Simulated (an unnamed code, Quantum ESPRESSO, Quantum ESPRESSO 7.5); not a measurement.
## Charging Al2O2, 1 layer

Aim: potential against charge for Al2O2, 1 layer facing a metal electrode, and the capacitance that follows.

Program: Quantum ESPRESSO 7.5. Level of theory: plane-wave DFT, PBEsol, GBRV ultrasoft pseudopotentials (geometry by the unnamed code with PAW datasets; geometry under PBE). Results are calculated unless marked as measured.

### 1. The starting structure

The cell holds 4 atoms: 2 O and 2 Al. Cell: a = 2.964 Å, b = 2.964 Å, c = 20.071 Å, α = 90.0°, β = 90.0°, γ = 120.0°. It derives from Al2O2. Vacuum lies along c.

### 2. Relaxation with the unnamed code

The geometry comes first, from a plane-wave PAW code, so that the later runs on this slab share one structure.

The input, input.yaml:

```yaml
crystal:
  lattice:
    - [2.964, 0.0, 0.0]
    - [-1.482, 2.5668992968, 0.0]
    - [0.0, 0.0, 20.0711426347]
  atoms:
    - { symbol: O, position: [0.3333333333, 0.6666666667, 0.3985821906] }
    - { symbol: Al, position: [0.0, 0.0, 0.4397144437] }
    - { symbol: Al, position: [0.0, 0.0, 0.5602855563] }
    - { symbol: O, position: [0.3333333333, 0.6666666667, 0.6014178094] }
kpoints:
  mp_grid: { grid: [12, 12, 1] }
hamiltonian:
  xc: pbe
scf:
  occupations: { method: fermi_dirac, width: 0.05 }
  convergence: { dr2_threshold: 1.0e-08 }
efield:
  axis: 3
  dipole_correction: true
  ramp_position: 0.97
  ramp_width: 0.04
relax:
  f_tol: 0.01
  cell: { fix: [c, alpha, beta] }
output:
  write_potential: true
  write_density: true
  volumetric_format: npy
```

On the command line:

```console
dft run input.yaml --threads 4 --pin off --max-ram 8192MiB --backend cpu --events-out ev --progress --plain --runs-dir out
```

Numbers of over 12 decimals in the logs are rounded to 6 here.

What it wrote:

```text
Warning: relax.cell: scf.convergence.dr2_threshold = 1e-8 eV is looser than the 4e-10 eV advised for a relaxation that steers and ends on the stress (1e-10 eV for each atom of the cell: 4). What an SCF threshold leaves in a stress goes as its square root, and in the free energy as the threshold itself, and one threshold admits the most on a small cell: [figures from the program's tests cut] Set scf.convergence.dr2_threshold to 4e-10 eV or tighter. The threshold is an SCF's pass mark: one that does not reach it within its budget of iterations ends unconverged, or closes short of it on a stop that the run arms, and scf.convergence.dr2_threshold's page says what that costs each kind of run
Engine: dft, aarch64-unknown-linux-gnu
Pseudopotentials: kind: paw
Pseudopotential: O, paw, valence charge 6, recommended cutoff 420 eV (normal), O.paw
Pseudopotential: Al, paw, valence charge 3, recommended cutoff 420 eV (normal), Al.paw
Functional definition: PBE
  parameter kappa = 0.804
  parameter beta = 0.066725
  exchange = pbe_x(kappa = kappa, mu = beta*pi^2/3)
  correlation = pbe_c(beta = beta)
Crystal: 4 atoms, lattice volume = 152.707 Å³
Basis set: ecut = 420 eV, 2923 PW (Γ), exchange–correlation on 40×40×270 points (8 copies of the dense FFT grid, shifted against one another)
Bands: 13, of which v1, the nominal top of the filled ones, is band 9 counted from 1 (8 counted from 0)
Symmetry: 6 space group operations
k-points: 19 of 144 (time reversal used)
Non-local potential: O, projectors of the file, l = 0: 2, l = 1: 2, l = 2: 1
Non-local potential: Al, projectors of the file, l = 0: 2, l = 1: 2, l = 2: 1
PAW form: soft (Blöchl's): semilocal exchange-correlation on the pseudo side does not see the compensation charge
PAW one-centre angular grid: O, 110 points (default); XC on 64 Gauss nodes
PAW one-centre angular grid: Al, 110 points (default); XC on 64 Gauss nodes
Initial density: superposition of atomic densities (neutral atoms: chi_scale 0, normalization atom), corrected by the library's trained network
Initial wavefunctions: pseudopotential atomic-orbital guess
Functional: x = pbe(κ = 0.804, μ = 0.219515), c = pbe(β = 0.066725)
SCF iter   1: F=—  HF=-2213.426159 eV  |F-HF|=—  |Δ(HF+E_count)|=         —  Δρ=4.86e-3  dr2=3.72e-2  ethr=1.77e-3  p=-0.000 e·Å  D=-7.37e-5 V/Å  ΔV_dip=0.00 eV  dr2_dipole=2.57e-8  V_vac-E_F(+/−)=6.65/6.65 eV  ⟨swp⟩=10.2  Hψ=2195  notcnv=0
efield: sawtooth ramp at fractional position 0.9700 (set: `efield.ramp_position`, or a place that a band, a saddle search or an elastic batch's reference lends), width 0.0400; the density the first Hamiltonian is built on has a dipole p = -0.000 e·Å; the dipole correction subtracts the counter field D = -7.37e-5 V/Å, which shifts the + side's vacuum level by +0.00 eV against the − side's; the planar-averaged density in the ramp window peaks in size at 4.6e-6 e/Å³
preconditioner: auto → none  [insulator: Δε(μ)=1.577 eV  Ē_g=12.773 eV  σ=0.050 eV  W_gap=1.00  n_scr=12 (ndim 8)  ℏωp=12.7 eV  f_vac=0.639  D(μ)=0.00/eV (n_scr^D=0)  ε∞_Penn≈2.0]
SCF iter   2: F=—  HF=-2213.428329 eV  |F-HF|=—  |Δ(HF+E_count)|=   2.17e-3  Δρ=4.14e-3  dr2=3.52e-2  ethr=2.07e-4  p=0.000 e·Å  D=4.97e-5 V/Å  ΔV_dip=-0.00 eV  dr2_dipole=6.23e-8  V_vac-E_F(+/−)=6.27/6.27 eV  ⟨swp⟩=3.3  Hψ=684  notcnv=0
SCF iter   3: F=—  HF=-2213.420946 eV  |F-HF|=—  |Δ(HF+E_count)|=   7.38e-3  Δρ=1.18e-3  dr2=1.22e-3  ethr=1.96e-4  p=-0.000 e·Å  D=-4.30e-5 V/Å  ΔV_dip=0.00 eV  dr2_dipole=1.46e-8  V_vac-E_F(+/−)=6.42/6.42 eV  ⟨swp⟩=2.3  Hψ=435  notcnv=0
SCF iter   4: F=—  HF=-2213.422723 eV  |F-HF|=—  |Δ(HF+E_count)|=   1.78e-3  Δρ=1.31e-4  dr2=1.40e-5  ethr=6.77e-6  p=0.000 e·Å  D=1.44e-4 V/Å  ΔV_dip=-0.00 eV  dr2_dipole=3.67e-7  V_vac-E_F(+/−)=6.34/6.34 eV  ⟨swp⟩=3.3  Hψ=604  notcnv=0
SCF iter   5: F=—  HF=-2213.422705 eV  |F-HF|=—  |Δ(HF+E_count)|=   1.73e-5  Δρ=7.34e-5  dr2=1.49e-5  ethr=7.79e-8  p=-0.000 e·Å  D=-4.38e-4 V/Å  ΔV_dip=0.01 eV  dr2_dipole=3.20e-6  V_vac-E_F(+/−)=6.34/6.34 eV  ⟨swp⟩=3.0  Hψ=550  notcnv=0
SCF iter   6: F=—  HF=-2213.422708 eV  |F-HF|=—  |Δ(HF+E_count)|=   2.98e-6  Δρ=4.96e-5  dr2=7.46e-6  ethr=7.79e-8  p=0.000 e·Å  D=3.10e-4 V/Å  ΔV_dip=-0.01 eV  dr2_dipole=1.64e-6  V_vac-E_F(+/−)=6.34/6.34 eV  ⟨swp⟩=2.5  Hψ=375  notcnv=0
SCF iter   7: F=—  HF=-2213.422709 eV  |F-HF|=—  |Δ(HF+E_count)|=   1.03e-6  Δρ=2.07e-5  dr2=1.28e-6  ethr=4.14e-8  p=0.000 e·Å  D=1.20e-4 V/Å  ΔV_dip=-0.00 eV  dr2_dipole=2.64e-7  V_vac-E_F(+/−)=6.34/6.34 eV  ⟨swp⟩=1.1  Hψ=249  notcnv=0
SCF iter   8: F=—  HF=-2213.422710 eV  |F-HF|=—  |Δ(HF+E_count)|=   4.48e-7  Δρ=5.99e-6  dr2=7.77e-8  ethr=7.08e-9  p=0.000 e·Å  D=2.39e-5 V/Å  ΔV_dip=-0.00 eV  dr2_dipole=1.22e-8  V_vac-E_F(+/−)=6.34/6.34 eV  ⟨swp⟩=2.3  Hψ=359  notcnv=0
SCF iter   9: F=-2213.422710 eV  HF=-2213.422710 eV  |F-HF|=4.46e-10  |Δ(HF+E_count)|=   1.54e-8  Δρ=7.27e-7  dr2=1.11e-9  ethr=5.56e-11  p=0.000 e·Å  D=1.44e-6 V/Å  ΔV_dip=-0.00 eV  dr2_dipole=2.08e-10  V_vac-E_F(+/−)=6.34/6.34 eV  ⟨swp⟩=8.0  Hψ=1839  notcnv=0
SCF 1 converged in 9 iterations: F = -2213.422710 eV  dr2 = 1.11e-9
  greatest PAW one-centre occupation: 0.864 electrons in one spin orbital (limit 2), on the O atom at site 3 (counted from 0), in its partial waves of l = 0
relax step   1: F+E_penalty+E_count = -2213.42270989 eV  Δ(F+E_penalty+E_count) = +0.000e0 eV  max|allowed force component| = 3.744e0 eV/Å  Δτ_max = 0.0000 Å  P = -1.428 GPa  Ω = 152.707 Å³  fix = [c, alpha, beta]  reactions: c +0.187 GPa  (9 SCF iters, accepted)
Crystal: 4 atoms, lattice volume = 159.664 Å³
Basis set: ecut = 420 eV, 3067 PW (Γ), exchange–correlation on 40×40×270 points (8 copies of the dense FFT grid, shifted against one another)
Initial density: handed on by an earlier stage of this run
Initial wavefunctions: those handed on with the density
iter 1 solved again at ethr=8.98e-4 eV; its pass at ethr=3.10e-3 eV (dr2=1.62e-1 eV) is discarded
SCF iter   1: F=—  HF=-2213.893746 eV  |F-HF|=—  |Δ(HF+E_count)|=         —  Δρ=6.07e-3  dr2=1.61e-1  ethr=8.98e-4  p=0.000 e·Å  D=7.50e-6 V/Å  ΔV_dip=-0.00 eV  dr2_dipole=2.24e-10  V_vac-E_F(+/−)=5.51/5.51 eV  ⟨swp⟩=1.4  Hψ=2156  notcnv=0
[...]
relax step   5: F+E_penalty+E_count = -2213.92612106 eV  Δ(F+E_penalty+E_count) = -4.198e-4 eV  max|allowed force component| = 1.032e-3 eV/Å  Δτ_max = 0.0012 Å  P = +0.003 GPa  Ω = 152.906 Å³  energy of the carried Pulay correction = -2.125e-4 eV  fix = [c, alpha, beta]  reactions: c -0.002 GPa  (6 SCF iters, accepted)
Initial wavefunctions: pseudopotential atomic-orbital guess (no wavefunctions were taken with the density)
iter 1 solved again at ethr=8.07e-7 eV; its pass at ethr=3.10e-3 eV (dr2=1.45e-4 eV) is discarded
SCF iter   1: F=—  HF=-2213.926034 eV  |F-HF|=—  |Δ(HF+E_count)|=         —  Δρ=2.20e-5  dr2=3.87e-8  ethr=8.07e-7  p=0.000 e·Å  D=7.76e-6 V/Å  ΔV_dip=-0.00 eV  dr2_dipole=1.12e-10  V_vac-E_F(+/−)=4.27/4.27 eV  ⟨swp⟩=3.7  Hψ=2743  notcnv=0
efield: sawtooth ramp at fractional position 0.9700 (set: `efield.ramp_position`, or a place that a band, a saddle search or an elastic batch's reference lends), width 0.0400; the density the first Hamiltonian is built on has a dipole p = 0.000 e·Å; the dipole correction subtracts the counter field D = 7.76e-6 V/Å, which shifts the + side's vacuum level by -0.00 eV against the − side's; the planar-averaged density in the ramp window peaks in size at 3.6e-6 e/Å³
eigensolver tolerance schedule: the retry pair's looser diagonalisation over-reported the residual by 3749.36 of it (diagonalisation noise at 40.42 of the residual, at the tolerance the schedule requests for it); recorded, not acted on — ethr = c·dr2/N_el stays at c = 1.0e-1
preconditioner: auto → none  [insulator: Δε(μ)=1.289 eV  Ē_g=13.452 eV  σ=0.050 eV  W_gap=1.00  n_scr=12 (ndim 8)  ℏωp=12.7 eV  f_vac=0.643  D(μ)=0.00/eV (n_scr^D=0)  ε∞_Penn≈1.9]
SCF iter   2: F=—  HF=-2213.926238 eV  |F-HF|=—  |Δ(HF+E_count)|=   2.05e-4  Δρ=1.15e-5  dr2=3.77e-8  ethr=2.15e-10  p=-0.000 e·Å  D=-3.96e-7 V/Å  ΔV_dip=0.00 eV  dr2_dipole=3.69e-10  V_vac-E_F(+/−)=4.27/4.27 eV  ⟨swp⟩=3.5  Hψ=570  notcnv=0
iter 3 met the thresholds in force, and the SCF goes on: an eigenvalue changes by 75.64 meV, over its tolerance of 3.16 meV (output.eigenvalues, Limitations)
SCF iter   3: F=-2213.926286 eV  HF=-2213.926252 eV  |F-HF|=3.41e-5  |Δ(HF+E_count)|=   1.35e-5  Δρ=8.37e-6  dr2=4.37e-9  ethr=5.56e-11  p=0.000 e·Å  D=8.15e-6 V/Å  ΔV_dip=-0.00 eV  dr2_dipole=1.47e-10  V_vac-E_F(+/−)=4.27/4.27 eV  ⟨swp⟩=10.6  Hψ=2075  notcnv=0
iter 4 met the thresholds in force, and the SCF goes on: an eigenvalue changes by 39.37 meV, over its tolerance of 3.16 meV (output.eigenvalues, Limitations)
SCF iter   4: F=-2213.926286 eV  HF=-2213.926277 eV  |F-HF|=9.27e-6  |Δ(HF+E_count)|=   2.49e-5  Δρ=3.61e-6  dr2=3.62e-9  ethr=2.43e-11  p=-0.000 e·Å  D=-2.26e-6 V/Å  ΔV_dip=0.00 eV  dr2_dipole=6.61e-10  V_vac-E_F(+/−)=4.27/4.27 eV  ⟨swp⟩=9.4  Hψ=1972  notcnv=0
Mixer restart at iter 4: flushing history
SCF iter   5: F=-2213.926286 eV  HF=-2213.926286 eV  |F-HF|=7.21e-8  |Δ(HF+E_count)|=   9.29e-6  Δρ=3.75e-6  dr2=6.07e-8  ethr=2.01e-11  p=0.000 e·Å  D=3.73e-5 V/Å  ΔV_dip=-0.00 eV  dr2_dipole=1.40e-8  V_vac-E_F(+/−)=4.27/4.27 eV  ⟨swp⟩=3.3  Hψ=507  notcnv=0  κ⁻¹=1.0e0(r=1)
SCF iter   6: F=-2213.926286 eV  HF=-2213.926286 eV  |F-HF|=5.14e-11  |Δ(HF+E_count)|=   1.28e-8  Δρ=1.74e-7  dr2=1.37e-10  ethr=2.01e-11  p=0.000 e·Å  D=3.73e-6 V/Å  ΔV_dip=-0.00 eV  dr2_dipole=1.62e-11  V_vac-E_F(+/−)=4.27/4.27 eV  ⟨swp⟩=8.5  Hψ=1868  notcnv=0
SCF 6 converged in 6 iterations: F = -2213.926286 eV  dr2 = 1.37e-10
relax step   6: F+E_penalty+E_count = -2213.92628616 eV  Δ(F+E_penalty+E_count) = -1.651e-4 eV  max|allowed force component| = 1.037e-3 eV/Å  Δτ_max = 0.0000 Å  P = +0.002 GPa  Ω = 152.906 Å³  fix = [c, alpha, beta]  reactions: c +0.005 GPa  stress off target by 3.15e-5 GPa on what of the cell is left free  SCF on the basis re-selected at this cell (its energy is not comparable with the rows above)  (6 SCF iters)
basis re-selected at this cell: Δ(F+E_penalty+E_count) = -1.651e-4 eV, ΔP = -0.002 GPa vs the last step (what re-selecting the basis moved, of the pressure what is left beyond the Pulay correction that the steps carried, after the strain that the cell walked since its last selection, with what the two solves' SCF thresholds leave and, on support functions, any second-order correction that the steps lacked; it is no m [...]
WARN: The output density's exchange-correlation potential varies sharply where the density is thin. Do not read a vacuum level from v_tot or v_xc, or from such a field of the output density. On a cell that repeats whose density bears no net charge and no dipole along the vacuum's axis use v_es (v_loc + v_h of the components); under efield.dipole_correction with no amplitude use v_es + v_field, which holds any externa [...]
SCF converged after 6 iterations
an eigenvalue changed by more than its tolerance at an iteration that met the thresholds in force, so the SCF went on 2 times, its first undamped step at iteration 4: the last check found none over its tolerance
Free energy (F): -2213.926286 eV
Harris-Foulkes:  -2213.926286 eV  (|F-HF|=5.14e-11)
Internal energy: -2213.926286 eV  (E = F + TS)
E sigma→0 (E₀):  -2213.926286 eV
Entropy (-TS):   -0.000000 eV (-0.000 meV/atom)
Fermi energy:    -0.418029 eV
Dipole field:    D = 0.000010 V/Å  (p = 0.000008 e·Å, saw-weighted, corrected)
Work function:   Φ+ = 4.2735 eV   Φ− = 4.2737 eV
Levels:          The Fermi level and band energies are counted from a zero that moves with the ramp; work functions are not
--- Per-component energies (eV) ---
  E_band       = -171.537206
  E_kinetic    = 403.027745
  E_local      = -6918.499664  (includes V_loc(G=0)·N_el)
  E_nonlocal   = 115.805108
  E_hartree    = 3278.054107
  E_xc         = -228.541732
  E_vxc        = -248.137631  (∫ρ·V_xc dr)
  E_paw        = -1251.881032  (= ΣΔE_a)
  E_vpaw       = -79.845787  (= ΣTr[D̂ρ^β])
  E_aug_tail   = 0.004992  (compensation charges beyond the density's cutoff)
  E_efield     = 0.000000  (sawtooth field / dipole correction)
  E_vefield    = -0.000036  (∫n·V_field dr)
  E_ewald      = 2388.104188
  E_smearing   = -0.000000  (= −TS)
  E_closure    = -0.000000  (closes the sum)
  Σ components = -2213.926286   (vs F -2213.926286, Δ=0.00e0)
--- Forces (eV/Å), atoms counted from 1 ---
  atom   1  O      0.00000000     0.00000000    -0.00103724
  atom   2  Al    -0.00000000    -0.00000000    -0.00061339
  atom   3  Al     0.00000000    -0.00000000     0.00061862
  atom   4  O      0.00000000     0.00000000     0.00103012
  max |Σ_I F_I| component: 1.89e-6 eV/Å
--- Stress (GPa, compression-positive) ---
       -0.000031       0.000000      -0.000000
        0.000000      -0.000031       0.000000
        0.000000       0.000000       0.004783
  P = ⅓ Tr σ = 0.0016 GPa (0.016 kbar)
--- Band table (eV; the first three rows and the last of 19) ---
  k-point 0: bands = [... 5 lower, -5.6122, -5.5922, -5.5922, -3.4717, 0.6196, 2.7768, 3.7218, 3.8603]
  k-point 1: bands = [... 5 lower, -5.9054, -5.6609, -5.6393, -3.3087, 0.9544, 2.9698, 3.8570, 4.0438]
  k-point 2: bands = [... 5 lower, -6.1855, -5.7903, -5.7656, -2.9916, 1.7459, 3.4438, 4.2305, 4.5458]
  k-point 18: bands = [... 5 lower, -8.0779, -5.6149, -5.1694, -1.0518, 0.4433, 3.3508, 4.7368, 7.2109]
--- Relaxed structure (5 steps of the walk, 5 accepted, 1 SCFs on fresh bases) ---
  F+E_penalty+E_count = -2213.92628616 eV   max|allowed force component| = 1.037e-3 eV/Å   (the final SCF, on the basis selected at the relaxed cell)
  cell:  # Å, volume = 152.9062 Å³
    - [2.965932, 0, 0]
    - [-1.482966, 2.568573, 0]
    - [0, 0, 20.0711426347]
  atoms:
    - { symbol: O, position: [0.333333, 0.666667, 0.401676] }
    - { symbol: Al, position: [0, -3.700743415524892e-17, 0.434688] }
    - { symbol: Al, position: [0, -3.700743415524897e-17, 0.565312] }
    - { symbol: O, position: [0.333333, 0.666667, 0.598324] }
```

It took 7.9 s on 4 threads of Arm Neoverse V1, shared host; peak memory 0.38 GiB.

Relaxation path:

```csv
step,energy less that of the first step (eV),largest force component (eV/Å),pressure (GPa),volume (Å³)
1,0.0000,3.7442,-1.43,152.71
2,-0.4154,0.6611,-2.34,159.66
3,-0.4850,0.2187,-1.10,155.99
4,-0.5030,0.0373,-0.11,153.16
5,-0.5034,0.0010,0.00,152.91
6*,-0.5036,0.0010,0.00,152.91
```

Relaxation steps marked * repeat the geometry before them on a plane-wave basis chosen anew for their cell, so energy and pressure can jump there.

```csv
cell as run,before,after,change
a (Å),2.964,2.966,+0.1 %
b (Å),2.964,2.966,+0.1 %
```

The atoms that moved most (Å, along periodic axes as changes of fractional coordinates times the final cell, across vacuum about the mean position):

```csv
atom,dx,dy,dz,length
Al2,0.000,0.000,-0.101,0.101
Al3,0.000,0.000,0.101,0.101
O1,0.000,0.000,0.062,0.062
O4,0.000,0.000,-0.062,0.062
```

The relaxed structure:

```xyz
4
Lattice="2.9659 0.0000 0.0000 -1.4830 2.5686 0.0000 0.0000 0.0000 20.0711" Properties=species:S:1:pos:R:3
O     0.0000    1.7124    8.0621
Al    0.0000    0.0000    8.7247
Al    0.0000    0.0000   11.3465
O     0.0000    1.7124   12.0090
```

Read from the output:

| Property | Result |
| --- | --- |
| free energy | -2213.9263 eV |
| Fermi energy | -0.4180 eV |
| gap by band count | 1.289 eV |
| symmetry operations | 6 |
| dipole along the normal | 8.39e-6 e·Å |
| vacuum level at the upper face over a Fermi level inside the gap | 4.274 eV |
| vacuum level at the lower face over a Fermi level inside the gap | 4.274 eV |

[end of part 1 of 4]

[Logs are printed without paths, hosts, clocks, repeated set-up lines and the standing remarks that a program may print on its own settings, such as how far it seeks lower states.]

[Hosts, paths, dates, database ids (printed as entryN), source tags and the programs' standing remarks are cut or masked in the printed files.]

[Maps of the electrostatic potential energy from the unnamed code leave out the sawtooth potential of an applied field or a dipole correction, so their vacuum need not be flat; planar profiles and work functions include it.]
